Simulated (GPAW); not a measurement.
# Ti2NO2 MXene monolayer: work function by functional and basis

Wanted: work functions and dipole of Ti2NO2 MXene monolayer, with the cost of each level.

Calculated with GPAW 26.7.0; GPAW, PAW setups; layer in a repeated cell with vacuum, relaxation of atoms and in-plane cell, in the first sound run; inputs show where later runs differ.

### Step 1. Set-up

The cell holds 5 atoms: 2 O, 2 Ti and 1 N. Cell: a = 3.029 Å, b = 3.029 Å, c = 20.716 Å, α = 90.0°, β = 90.0°, γ = 120.0°. Vacuum lies along c.

As a file:

```cif
data_structure
_symmetry_space_group_name_H-M 'P 1'
_symmetry_Int_Tables_number 1
_cell_length_a 3.0287
_cell_length_b 3.0287
_cell_length_c 20.7158
_cell_angle_alpha 90.000
_cell_angle_beta 90.000
_cell_angle_gamma 120.000
_cell_volume 164.57
loop_
_atom_site_label
_atom_site_type_symbol
_atom_site_fract_x
_atom_site_fract_y
_atom_site_fract_z
_atom_site_occupancy
O1 O 0.33333 0.66667 0.38618 1
Ti2 Ti 0.66667 0.33333 0.44231 1
N3 N 0.00000 0.00000 0.50000 1
Ti4 Ti 0.33333 0.66667 0.55769 1
O5 O 0.66667 0.33333 0.61382 1
```

### Step 2. Relaxing the atoms

Forces are removed first; all later runs use this geometry.

The input, run.py:

```python
import json
import numpy as np
from ase import Atoms
from ase.filters import FrechetCellFilter
from ase.optimize import BFGS
from gpaw import GPAW, PW

slab = Atoms(
    ['O', 'Ti', 'N', 'Ti', 'O'],
    positions=[
        [-0.00000, 1.74864, 8.00000],
        [1.51437, 0.87432, 9.16286],
        [0.00000, 0.00000, 10.35792],
        [-0.00000, 1.74864, 11.55298],
        [1.51437, 0.87432, 12.71584]],
    cell=[[3.02874, 0.0, 0.0], [-1.51437, 2.62297, 0.0], [0.0, 0.0, 20.7158]],
    pbc=[True, True, True])

slab.calc = GPAW(mode=PW(600), xc='PBE', kpts={'size': (12, 12, 1), 'gamma': True},
                 occupations={'name': 'fermi-dirac', 'width': 0.05}, nbands='160%',
                 convergence={'density': 1e-05}, maxiter=200,
                 symmetry={'tolerance': 1e-3}, txt='slab.txt')
result = {}
# The in-plane cell is free; stress needs a cell that repeats along all three vectors
path = []
opt = BFGS(FrechetCellFilter(slab, mask=[1, 1, 0, 0, 0, 1]), maxstep=0.2)
opt.attach(lambda: path.append((slab.get_potential_energy(), slab.positions.tolist(), slab.get_forces().tolist())))
result['relaxed'] = bool(opt.run(fmax=0.02, steps=45))
result['path'] = path
result['cell'] = slab.cell.tolist()
print('in-plane lattice', slab.cell.cellpar().round(4)[[0, 1, 5]])
energy = slab.get_potential_energy()
fermi = slab.calc.get_fermi_level()
v = slab.calc.get_electrostatic_potential().mean((0, 1)) - fermi
n = slab.calc.get_pseudo_density().mean((0, 1))
L = slab.cell[2, 2]
z = np.arange(len(v)) * L / len(v)
low, high = slab.positions[:, 2].min(), slab.positions[:, 2].max()
below, above = np.interp([low - 5.8, high + 5.8], z, v)
slopes = [np.interp(x, z, np.gradient(v, z)) for x in (low - 5.8, high + 5.8)]
eps = np.array([[slab.calc.get_eigenvalues(k, s) for k in range(len(slab.calc.get_ibz_k_points()))]
                for s in range(slab.calc.get_number_of_spins())]) - fermi
top, bottom = eps[eps < 0].max(), eps[eps > 0].min()
dipole = slab.get_dipole_moment()[2]
print(f'energy {energy:.4f} eV, Fermi level {fermi:.4f} eV, dipole {dipole:.5f} e A')
print(f'potential 5.8 A off the faces, from the Fermi level: lower {below:.4f} eV, upper {above:.4f} eV')
print(f'slope of the potential there: lower {slopes[0]:.5f}, upper {slopes[1]:.5f} eV/A')
print(f'nearest levels on the mesh: {top:.4f} and {bottom:.4f} eV')
print('magnetic moment', round(slab.get_magnetic_moment(), 3))
result.update(energy=energy, fermi=fermi, dipole=dipole, below=below, above=above, slopes=slopes, edges=[top, bottom],
              z=z.tolist(), v=v.tolist(), n=n.tolist(), positions=slab.positions.tolist(),
              forces=slab.get_forces(apply_constraint=False).tolist(), moments=slab.get_magnetic_moments().tolist())
json.dump(result, open('result.json', 'w'))
```

Started as:

```bash
$ OMP_NUM_THREADS=1 OPENBLAS_NUM_THREADS=1 python run.py
```

Output:

```text
Step          Energy          fmax
BFGS:    0      -42.994352        3.877332
BFGS:    1      -43.546346        1.839878
BFGS:    2      -43.756798        0.699667
BFGS:    3      -43.767981        0.429015
BFGS:    4      -43.773540        0.214336
BFGS:    5      -43.766584        0.108340
BFGS:    6      -43.764389        0.035685
BFGS:    7      -43.764137        0.038243
BFGS:    8      -43.760399        0.026029
BFGS:    9      -43.759401        0.012300
in-plane lattice [  2.9636   2.9636 120.    ]
energy -43.7476 eV, Fermi level -0.9984 eV, dipole 0.00058 e A
potential 5.8 A off the faces, from the Fermi level: lower 5.8270 eV, upper 5.8239 eV
slope of the potential there: lower 0.00021, upper 0.00112 eV/A
nearest levels on the mesh: -0.0136 and 0.0634 eV
magnetic moment 0.0
```

It took 13 min on 1 thread of Arm Neoverse V1, shared host; peak memory 0.38 GiB.

This run has no spin polarisation, although Ti can carry a moment.

This step gave:

```yaml
dipole_along_the_normal: 5.79e-4 e·Å
levels_nearest_the_fermi_level_on_the_mesh: -0.01359, 0.06337 eV from the Fermi level
```

The electrostatic potential energy of an electron (without an applied field's), less the Fermi level, planar mean oscillates, so the rows of the table below give means over windows of 1.38 Å about each position, cut where the curve ends. Its maxima inside the range that stand out by 2 % of the span (Å: eV): 8.5: -11.5, 9.8: -6.96, 10.9: -6.96, 12.3: -11.5. Its minima: 8.2: -13.4, 9.1: -20.7, 10.4: -14.3, 11.7: -20.7, 12.5: -13.4.

The electrostatic potential energy of an electron (without an applied field's), less the Fermi level, planar mean by z; means over each step:

```csv
z (Å),"electrostatic potential energy of an electron (without an applied field's), less the Fermi level, planar mean (eV)"
0.69,5.83
2.07,5.83
3.45,5.83
4.83,5.83
6.21,5.76
7.59,-1.41
8.97,-15.4
10.35,-9.43
11.73,-15.3
13.11,-1.63
14.49,5.75
15.87,5.82
17.25,5.82
18.63,5.82
20.01,5.83
```

The pseudo valence density, planar mean oscillates, so the rows of the table below give means over windows of 0.5 Å about each position, cut where the curve ends. Its maxima inside the range that stand out by 2 % of the span (Å: e/Å³): 8.11: 1.01, 9.15: 1.59, 10.36: 0.758, 11.57: 1.59, 12.60: 1.01. Its minima: 8.46: 0.931, 9.84: 0.567, 10.88: 0.567, 12.26: 0.931.

The pseudo valence density, planar mean by z; means over each step:

z (Å), pseudo valence density, planar mean (e/Å³) and a bar:
```
      5.0       0.00 
      5.5       0.00 
      6.0       0.00 
      6.5       0.01 
      7.0       0.04 #
      7.5       0.28 ######
      8.0       0.86 ##################
      8.5       1.01 #####################
      9.0       1.45 ##############################
      9.5       0.93 ###################
     10.0       0.65 #############
     10.5       0.71 ###############
     11.0       0.68 ##############
     11.5       1.38 #############################
     12.0       1.18 ########################
     12.5       0.97 ####################
     13.0       0.52 ###########
     13.5       0.10 ##
     14.0       0.01 
     14.5       0.00 
     15.0       0.00 
     15.5       0.00
```

The relaxation lowered the energy of the cell by 0.763 eV (energies extrapolated to zero smearing; the optimiser's log prints free energies). The largest force left on a free atom is 0.012 eV/Å.

### Step 3. Plane waves, PBE

The work function is the vacuum plateau of the electrostatic potential less the Fermi level; a dipole layer lets the two faces have plateaus of their own.

This step: GPAW, PAW setups; slab in vacuum (GPAW 26.7.0).

The cell differs from the one that the last finished run ended in (c 20.716 → 20.477 Å).

run.py, as its differences from that of step 2:

```diff
@@ -3,4 +3,2 @@
 from ase import Atoms
-from ase.filters import FrechetCellFilter
-from ase.optimize import BFGS
 from gpaw import GPAW, PW
@@ -10,23 +8,16 @@
     positions=[
-        [-0.00000, 1.74864, 8.00000],
-        [1.51437, 0.87432, 9.16286],
-        [0.00000, 0.00000, 10.35792],
-        [-0.00000, 1.74864, 11.55298],
-        [1.51437, 0.87432, 12.71584]],
-    cell=[[3.02874, 0.0, 0.0], [-1.51437, 2.62297, 0.0], [0.0, 0.0, 20.7158]],
-    pbc=[True, True, True])
+        [-0.00000, 1.71103, 8.00000],
+        [1.48180, 0.85551, 8.96461],
+        [0.00000, 0.00000, 10.23864],
+        [-0.00000, 1.71103, 11.51268],
+        [1.48180, 0.85551, 12.47729]],
+    cell=[[2.96359, 0.0, 0.0], [-1.4818, 2.56655, 0.0], [0.0, 0.0, 20.4773]],
+    pbc=[True, True, False])
 
-slab.calc = GPAW(mode=PW(600), xc='PBE', kpts={'size': (12, 12, 1), 'gamma': True},
+slab.calc = GPAW(mode=PW(500), xc='PBE', kpts={'size': (12, 12, 1), 'gamma': True},
                  occupations={'name': 'fermi-dirac', 'width': 0.05}, nbands='160%',
                  convergence={'density': 1e-05}, maxiter=200,
+                 poissonsolver={'dipolelayer': 'xy'},
                  symmetry={'tolerance': 1e-3}, txt='slab.txt')
 result = {}
-# The in-plane cell is free; stress needs a cell that repeats along all three vectors
-path = []
-opt = BFGS(FrechetCellFilter(slab, mask=[1, 1, 0, 0, 0, 1]), maxstep=0.2)
-opt.attach(lambda: path.append((slab.get_potential_energy(), slab.positions.tolist(), slab.get_forces().tolist())))
-result['relaxed'] = bool(opt.run(fmax=0.02, steps=45))
-result['path'] = path
-result['cell'] = slab.cell.tolist()
-print('in-plane lattice', slab.cell.cellpar().round(4)[[0, 1, 5]])
 energy = slab.get_potential_energy()
```

Output:

```text
energy -42.6066 eV, Fermi level -0.9375 eV, dipole -0.00018 e A
potential 5.8 A off the faces, from the Fermi level: lower 5.8244 eV, upper 5.8284 eV
slope of the potential there: lower -0.00113, upper 0.00113 eV/A
nearest levels on the mesh: -0.0137 and 0.0622 eV
magnetic moment 0.0
```

Run time: 58 s. Hardware: 1 thread; peak memory 0.23 GiB.

Numbers from this step:

- dipole along the normal: -1.85e-4 e·Å
- levels nearest the Fermi level on the mesh: -0.01372, 0.06224 eV from the Fermi level
- upper work function: 5.828 eV
- lower work function: 5.824 eV

The electrostatic potential energy of an electron (without an applied field's), less the Fermi level, planar mean oscillates, so the rows of the table below give means over windows of 1.42 Å about each position, cut where the curve ends. Its maxima inside the range that stand out by 2 % of the span (Å: eV): 8.3: -11.5, 9.8: -6.92, 10.7: -6.92, 12.1: -11.5. Its minima: 8.1: -13.4, 9.0: -20.6, 10.2: -14.3, 11.5: -20.6, 12.4: -13.4.

The electrostatic potential energy of an electron (without an applied field's), less the Fermi level, planar mean by z; means over each step:

```csv
z (Å),"electrostatic potential energy of an electron (without an applied field's), less the Fermi level, planar mean (eV)"
0.71,5.83
2.13,5.82
3.55,5.82
4.97,5.82
6.39,5.62
7.81,-5.63
9.23,-14.0
10.65,-11.4
12.07,-14.1
13.49,3.98
14.91,5.81
16.33,5.83
17.75,5.83
19.17,5.83
```

Pseudo valence density, planar mean against z:

z (Å), pseudo valence density, planar mean (e/Å³) and a bar:
```
     0.00       0.00 
     0.57       0.00 
     1.14       0.00 
     1.71       0.00 
     2.28       0.00 
     2.65       0.00 
     3.22       0.00 
     3.79       0.00 
     4.36       0.00 
     4.93       0.00 
     5.50       0.00 
     6.07       0.00 
     6.64       0.01 
     7.20       0.12 ##
     7.58       0.49 #########
     8.15       0.99 ##################
     8.72       1.35 #########################
     9.29       1.06 ####################
     9.86       0.63 ############
    10.43       0.73 #############
    11.00       0.70 #############
    11.57       1.62 ##############################
    12.13       0.93 #################
    12.70       0.78 ###############
    13.08       0.25 #####
    13.65       0.03 #
    14.22       0.00 
    14.79       0.00 
    15.36       0.00 
    15.93       0.00 
    16.50       0.00 
    17.06       0.00 
    17.63       0.00 
    18.01       0.00 
    18.58       0.00 
    19.15       0.00 
    19.72       0.00 
    20.29       0.00
```

Force by atom:

```
atom  x (eV/Å)  y (eV/Å)  z (eV/Å)   size
  O1     0.000     0.000    -0.115  0.115
 Ti2     0.000     0.000     0.060  0.060
  N3     0.000     0.000     0.000  0.000
 Ti4     0.000     0.000    -0.060  0.060
  O5     0.000     0.000     0.115  0.115
```

The potential is flat to 0.001 eV/Å where it is read, so the vacuum is wide enough.

### Step 4. Self-consistent run: xc = "revPBE"

The same geometry under revPBE, to see how far the functional moves the levels against the vacuum.

run.py, as its differences from that of step 3:

```diff
@@ -16,3 +16,3 @@
 
-slab.calc = GPAW(mode=PW(500), xc='PBE', kpts={'size': (12, 12, 1), 'gamma': True},
+slab.calc = GPAW(mode=PW(500), xc='revPBE', kpts={'size': (12, 12, 1), 'gamma': True},
                  occupations={'name': 'fermi-dirac', 'width': 0.05}, nbands='160%',
```

Output:

```text
energy -40.8399 eV, Fermi level -0.7991 eV, dipole -0.00018 e A
potential 5.8 A off the faces, from the Fermi level: lower 5.6738 eV, upper 5.6779 eV
slope of the potential there: lower -0.00113, upper 0.00113 eV/A
nearest levels on the mesh: -0.0142 and 0.0613 eV
magnetic moment 0.0
```

Elapsed: 57 s, on 1 thread; peak memory 0.23 GiB.

Numbers from this step:

```
levels nearest the Fermi level on the mesh : -0.01417, 0.06134 eV from the Fermi level
upper work function                        : 5.678 eV
lower work function                        : 5.674 eV
```

The electrostatic potential energy of an electron (without an applied field's), less the Fermi level, planar mean oscillates, so the rows of the table below give means over windows of 1.42 Å about each position, cut where the curve ends. Its maxima inside the range that stand out by 2 % of the span (Å: eV): 8.3: -11.6, 9.8: -7.02, 10.7: -7.02, 12.1: -11.6. Its minima: 8.1: -13.5, 9.0: -20.7, 10.2: -14.4, 11.5: -20.7, 12.4: -13.5.

The electrostatic potential energy of an electron (without an applied field's), less the Fermi level, planar mean by z; means over each step:

```
z (Å)  electrostatic potential energy of an electron (without an applied field's), less the Fermi level, planar mean (eV)
 0.71                                                                                                                5.67
 2.13                                                                                                                5.67
 3.55                                                                                                                5.67
 4.97                                                                                                                5.67
 6.39                                                                                                                5.47
 7.81                                                                                                               -5.75
 9.23                                                                                                               -14.1
10.65                                                                                                               -11.5
12.07                                                                                                               -14.2
13.49                                                                                                                3.84
14.91                                                                                                                5.66
16.33                                                                                                                5.68
17.75                                                                                                                5.68
19.17                                                                                                                5.68
```

The pseudo valence density, planar mean oscillates, so the rows of the table below give means over windows of 0.5 Å about each position, cut where the curve ends. Its maxima inside the range that stand out by 2 % of the span (Å: e/Å³): 7.96: 0.996, 8.91: 1.62, 10.24: 0.753, 11.57: 1.62, 12.51: 0.996. Its minima: 8.34: 0.933, 9.67: 0.565, 10.81: 0.565, 12.13: 0.933.

Table of pseudo valence density, planar mean by z; means over each step:

| z (Å) | pseudo valence density, planar mean (e/Å³) |
| --- | --- |
| 5.0 | 5.0e-5 |
| 5.5 | 2.8e-4 |
| 6.0 | 0.00154 |
| 6.5 | 0.0103 |
| 7.0 | 0.0698 |
| 7.5 | 0.404 |
| 8.0 | 0.932 |
| 8.5 | 1.08 |
| 9.0 | 1.45 |
| 9.5 | 0.772 |
| 10.0 | 0.685 |
| 10.5 | 0.678 |
| 11.0 | 0.803 |
| 11.5 | 1.46 |
| 12.0 | 1.06 |
| 12.5 | 0.917 |
| 13.0 | 0.384 |
| 13.5 | 0.0623 |
| 14.0 | 0.00953 |
| 14.5 | 0.00146 |
| 15.0 | 2.5e-4 |
| 15.5 | 4.7e-5 |

Force by atom:

```csv
atom,x (eV/Å),y (eV/Å),z (eV/Å),size
O1,0.000,0.000,-0.341,0.341
Ti2,0.000,0.000,0.092,0.092
N3,0.000,0.000,0.000,0.000
Ti4,0.000,0.000,-0.092,0.092
O5,0.000,0.000,0.341,0.341
```

The upper face's work function is 5.678 eV, against 5.828 eV in the first plane-wave PBE run at this geometry.

### Step 5. OptPBE vdW: xc = "optPBE-vdW"

The same geometry under optPBE-vdW, to see how far the functional moves the levels against the vacuum (the van der Waals functionals take revPBE setups).

run.py, as its differences from that of step 4:

```diff
@@ -16,3 +16,3 @@
 
-slab.calc = GPAW(mode=PW(500), xc='revPBE', kpts={'size': (12, 12, 1), 'gamma': True},
+slab.calc = GPAW(mode=PW(500), xc='optPBE-vdW', kpts={'size': (12, 12, 1), 'gamma': True},
                  occupations={'name': 'fermi-dirac', 'width': 0.05}, nbands='160%',
```

Output:

```text
energy -64.1901 eV, Fermi level -1.1593 eV, dipole -0.00019 e A
potential 5.8 A off the faces, from the Fermi level: lower 6.0991 eV, upper 6.1031 eV
slope of the potential there: lower -0.00116, upper 0.00116 eV/A
nearest levels on the mesh: -0.0133 and 0.0461 eV
magnetic moment 0.0
```

Run time: 73 s. Hardware: 1 thread; peak memory 0.37 GiB.

Numbers from this step:

```yaml
levels_nearest_the_fermi_level_on_the_mesh: -0.01328, 0.04614 eV from the Fermi level
upper_work_function: 6.103 eV
lower_work_function: 6.099 eV
```

The electrostatic potential energy of an electron (without an applied field's), less the Fermi level, planar mean oscillates, so the rows of the table below give means over windows of 1.42 Å about each position, cut where the curve ends. Its maxima inside the range that stand out by 2 % of the span (Å: eV): 8.3: -11.4, 9.8: -6.87, 10.7: -6.86, 12.1: -11.4. Its minima: 8.1: -13.3, 9.0: -20.5, 10.2: -14.3, 11.5: -20.5, 12.4: -13.3.

Electrostatic potential energy of an electron (without an applied field's), less the Fermi level, planar mean against z; means over each step:

```
z (Å)  electrostatic potential energy of an electron (without an applied field's), less the Fermi level, planar mean (eV)
 0.71                                                                                                                6.10
 2.13                                                                                                                6.10
 3.55                                                                                                                6.10
 4.97                                                                                                                6.09
 6.39                                                                                                                5.88
 7.81                                                                                                               -5.47
 9.23                                                                                                               -14.0
10.65                                                                                                               -11.3
12.07                                                                                                               -14.0
13.49                                                                                                                4.21
14.91                                                                                                                6.09
16.33                                                                                                                6.10
17.75                                                                                                                6.10
19.17                                                                                                                6.10
```

The upper face's work function is 6.103 eV, against 5.828 eV in the first plane-wave PBE run at this geometry.

(Part 1 of 2 ends here.)

[Logs are printed without paths, hosts, clocks, repeated set-up lines and the standing remarks that a program may print on its own settings, such as how far it seeks lower states.]

[Hosts, paths, dates, database ids (printed as entryN), source tags and the programs' standing remarks are cut or masked in the printed files.]
